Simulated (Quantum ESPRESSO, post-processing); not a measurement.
# KMgF3 (cubic perovskite type): gap and tunnelling decay against the lattice constant, part 4 of 4

Wanted: energy, gap and decay constants of KMgF3 (cubic perovskite type) over a range of lattice constants.

Quantum ESPRESSO 7.5; plane-wave DFT, PBE, GBRV ultrasoft pseudopotentials.

So far. Step 6 (Ground state, a = 4.154 Å): The run needed 10 iterations to bring the estimated error under 1e-09 Ry.

## Step 10: Self-consistent run, a = 4.403 Å

Input file a4.scf.in:

```
&control
  prefix = 'a4.scf'
  outdir = './out'
  pseudo_dir = './pseudo'
  calculation = 'scf'
  tprnfor = .true.
/
&system
  ibrav = 0
  nat = 5
  ntyp = 3
  ecutwfc = 40
  ecutrho = 200
  occupations = 'fixed'
  nbnd = 24
/
&electrons
  conv_thr = 1e-09
  mixing_beta = 0.6
  electron_maxstep = 120
/
ATOMIC_SPECIES
  K   39.0983  k_pbe_v1.4.uspp.F.UPF
  F   18.9984  f_pbe_v1.4.uspp.F.UPF
  Mg  24.3050  mg_pbe_v1.4.uspp.F.UPF
CELL_PARAMETERS angstrom
  4.40300000000000 0.00000000000000 0.00000000000000
  0.00000000000000 4.40300000000000 0.00000000000000
  0.00000000000000 0.00000000000000 4.40300000000000
ATOMIC_POSITIONS crystal
  K   0.000000000000 0.000000000000 0.000000000000
  F   0.500000000000 0.500000000000 0.000000000000
  Mg  0.500000000000 0.500000000000 0.500000000000
  F   0.500000000000 0.000000000000 0.500000000000
  F   0.000000000000 0.500000000000 0.500000000000
K_POINTS automatic
  6 6 6 0 0 0
```

Started as:

```bash
$ OMP_NUM_THREADS=1 mpirun -n 2 pw.x -nk 2 -in a4.scf.in > a4.scf.out
```

The log of the run:

```text
[banner, memory and clock lines left out]
Program PWSCF v.7.5 starts
[...]
Message from routine setup:
[...]
number of electrons       =        40.00
     number of Kohn-Sham states=           24
     kinetic-energy cutoff     =      40.0000  Ry
     charge density cutoff     =     200.0000  Ry
[...]
number of k points=    20
[...]
Dense  grid:    27609 G-vectors     FFT dimensions: (  40,  40,  40)
[...]
Starting wfcs are   25 randomized atomic wfcs
[...]
estimated scf accuracy    <       0.35827557 Ry
[...]
estimated scf accuracy    <       0.14642091 Ry
[...]
estimated scf accuracy    <       0.00538870 Ry
[...]
estimated scf accuracy    <       0.00028138 Ry
[...]
estimated scf accuracy    <       0.00001550 Ry
[...]
estimated scf accuracy    <       0.00000135 Ry
[...]
estimated scf accuracy    <       0.00000002 Ry
[...]
estimated scf accuracy    <          7.7E-09 Ry
[...]
estimated scf accuracy    <          1.8E-09 Ry
[...]
highest occupied, lowest unoccupied level (ev):     0.4179    5.8140
!    total energy              =    -328.84308580 Ry
     estimated scf accuracy    <          2.3E-12 Ry
[...]
one-electron contribution =    -212.53501696 Ry
     hartree contribution      =     118.92911321 Ry
     xc contribution           =     -54.15015827 Ry
     ewald contribution        =    -181.08702379 Ry
     convergence has been achieved in  10 iterations
[...]
Total force =     0.000000     Total SCF correction =     0.000000
[...]
```

The job ended after 8.7 s (2 MPI ranks of Intel Xeon 6975P-C (Granite Rapids), shared host; peak memory 0.26 GiB; 17 s of CPU time).

Read from the output:

| Property | Result |
| --- | --- |
| free energy | -4474.1381 eV |
| valence top, on the run's zero | 0.4179 eV |
| conduction bottom, on the run's zero | 5.814 eV |
| gap by band count | 5.396 eV |

## Step 11: Complex band structure, a = 4.403 Å

Input file a4.cbs.in:

```
&inputcond
  outdir = './out'
  prefixl = 'a4.scf'
  band_file = 'a4.cbs'
  ikind = 0
  ewind = 4.0
  epsproj = 1e-05
  nz1 = 7
  energy0 = 9.45
  denergy = -0.35
/
3
  0.00000000 0.00000000 1.00000000
  0.50000000 0.00000000 1.00000000
  0.50000000 0.50000000 1.00000000
31
```

Started as:

```bash
$ OMP_NUM_THREADS=1 mpirun -n 2 pwcond.x -in a4.cbs.in > a4.cbs.out
```

The log of the run:

```text
[banner, memory and clock lines left out]
Program PWCOND v.7.5 starts
[citation notice left out]

[...]
./out/a4.scf.save/

     IMPORTANT: XC functional enforced from input :
     Exchange-correlation= PBE
                           (   1   4   3   4   0   0   0)
     Any further DFT definition will be discarded
     Please, verify this is what you really want

     Reading collected, re-writing distributed wavefunctions

===== INPUT FILE containing the left lead =====

     GEOMETRY:

     lattice parameter (alat)  =       8.3205  a.u.
[...]
-0.0369974   0.0000000  -0.7000000
  -0.0369974   0.0000000  -0.7000000
 Left moving states:
   k1(2pi/a)   k2(2pi/a)   E-Ef (eV)
   0.0369989   0.0000000  -0.7000000
   0.0369989   0.0000000  -0.7000000

---  E-Ef =   -1.0500000  k =    0.5000000   0.5000000
---  ie =         31  ik =          3
 Nchannels of the left tip =            3
 Right moving states:
   k1(2pi/a)   k2(2pi/a)   E-Ef (eV)
  -0.2700846   0.0000000  -1.0500000
  -0.2700846   0.0000000  -1.0500000
   0.2982470  -0.0000000  -1.0500000
 Left moving states:
   k1(2pi/a)   k2(2pi/a)   E-Ef (eV)
   0.2700847   0.0000000  -1.0500000
   0.2700847   0.0000000  -1.0500000
  -0.2982468  -0.0000000  -1.0500000

[...]
```

It took 1.9 min on 2 MPI ranks; peak memory 0.18 GiB; 3.8 min of CPU time.

Numbers from this step:

- peak of the smallest κ at the zone centre: 0.498 Å⁻¹
- peak of the smallest κ at (1/2, 0): 0.815 Å⁻¹

K across = (0, 0) in the cell's reciprocal vectors; values within 0.0025 1/Å of each other count once, columns are sorted by size at each energy, a dash where no further value was kept. Im kz of the slowest decaying states against energy, zero at the highest filled level of the SCF mesh:

```csv
energy (eV),decay 1 (Å⁻¹),decay 2 (Å⁻¹),decay 3 (Å⁻¹)
-1.05,0.147,0.459,0.694
-0.70,0.312,0.474,0.765
-0.35,0.234,0.245,0.887
0.00,0.271,0.507,0.579
0.35,0.371,0.659,0.691
0.70,0.428,0.75,0.754
1.05,0.463,0.795,0.815
1.40,0.484,0.823,0.863
1.75,0.495,0.842,0.9
2.10,0.498,0.854,0.918
2.45,0.494,0.862,0.912
2.80,0.484,0.865,0.903
3.15,0.467,0.865,0.892
3.50,0.444,0.862,0.88
3.85,0.413,0.856,0.865
4.55,0.323,0.832,0.837
4.90,0.253,0.813,0.824
5.25,0.141,0.791,0.809
5.60,0.768,0.791,0.942
5.95,0.743,0.771,0.924
6.30,0.716,0.748,0.906
6.65,0.686,0.722,0.887
7.00,0.653,0.692,0.866
7.35,0.617,0.659,0.845
7.70,0.577,0.62,0.822
8.05,0.055,0.532,0.575
8.40,0.48,0.52,0.771
8.75,0.418,0.452,0.742
9.10,0.337,0.358,0.711
9.45,0.196,0.676,0.872
```

## Step 12: The series side by side

Energy, gap and decay by lattice constant:

```csv
a (Å),energy over the lowest (eV a cell),gap on the mesh (eV),slowest κ at mid-gap (1/Å),at k across,peak of κ at the zone centre (1/Å)
3.905,0.186,7.80,0.557,the zone centre,0.564
4.030,0.000,7.07,0.538,the zone centre,0.546
4.154,0.065,6.44,0.520,the zone centre,0.528
4.279,0.313,5.89,0.502,the zone centre,0.512
4.403,0.689,5.40,0.487,the zone centre,0.498
```

## Step 13: A check by hand

Through 10 Å of barrier T ∝ exp(−2κd) is exp(−20 × 0.557) = 1.5e-05 at a = 3.905 Å and exp(−20 × 0.487) = 5.9e-05 at 4.403 Å, interfaces aside.

## Step 14: Summary of results

```
lattice constant of least energy              : 4.054 Å
at a = 3.905 Å: gap, slowest decay at mid-gap : 7.80 eV, 0.557 1/Å
at a = 4.030 Å: gap, slowest decay at mid-gap : 7.07 eV, 0.538 1/Å
at a = 4.154 Å: gap, slowest decay at mid-gap : 6.44 eV, 0.520 1/Å
at a = 4.279 Å: gap, slowest decay at mid-gap : 5.89 eV, 0.502 1/Å
at a = 4.403 Å: gap, slowest decay at mid-gap : 5.40 eV, 0.487 1/Å
```

**Reading.** At a = 4.030 Å, the point nearest the energy minimum, the gap is 7.07 eV and the slowest state decays with κ = 0.538 1/Å at mid-gap (PBE, GBRV ultrasoft). A third-order Birch-Murnaghan fit puts the least energy at a = 4.054 Å. As the lattice grows from 3.90 to 4.40 Å the gap falls (7.80 to 5.40 eV) and the slowest decay at mid-gap falls (0.557 to 0.487 1/Å). Of the three points across the current, the slowest decay belongs to the zone centre throughout. In a two-band model κ at mid-gap is 0.5123 √(m* E_g/4) with m* in electron masses; the values here ask for m* of 0.61 to 0.67, while κ/E_g runs from 0.071 to 0.090 1/(Å eV). κ at mid-gap is interpolated between grid points. Where the gap is indirect this mass is a fitting number, not a band mass. The cubic structure is imposed; its stability was not tested, and many such compounds tilt or take other structures. Only three points across the current were solved, and the gap is that of the SCF mesh. A semilocal gap is too small, and so are decay constants deep inside it.

[Logs are printed without paths, hosts, clocks, repeated set-up lines and the standing remarks that a program may print on its own settings, such as how far it seeks lower states.]

[Hosts, paths, dates, database ids (printed as entryN), source tags and the programs' standing remarks are cut or masked in the printed files.]

[Maps of the electrostatic potential energy from the unnamed code leave out the sawtooth potential of an applied field or a dipole correction, so their vacuum need not be flat; planar profiles and work functions include it.]
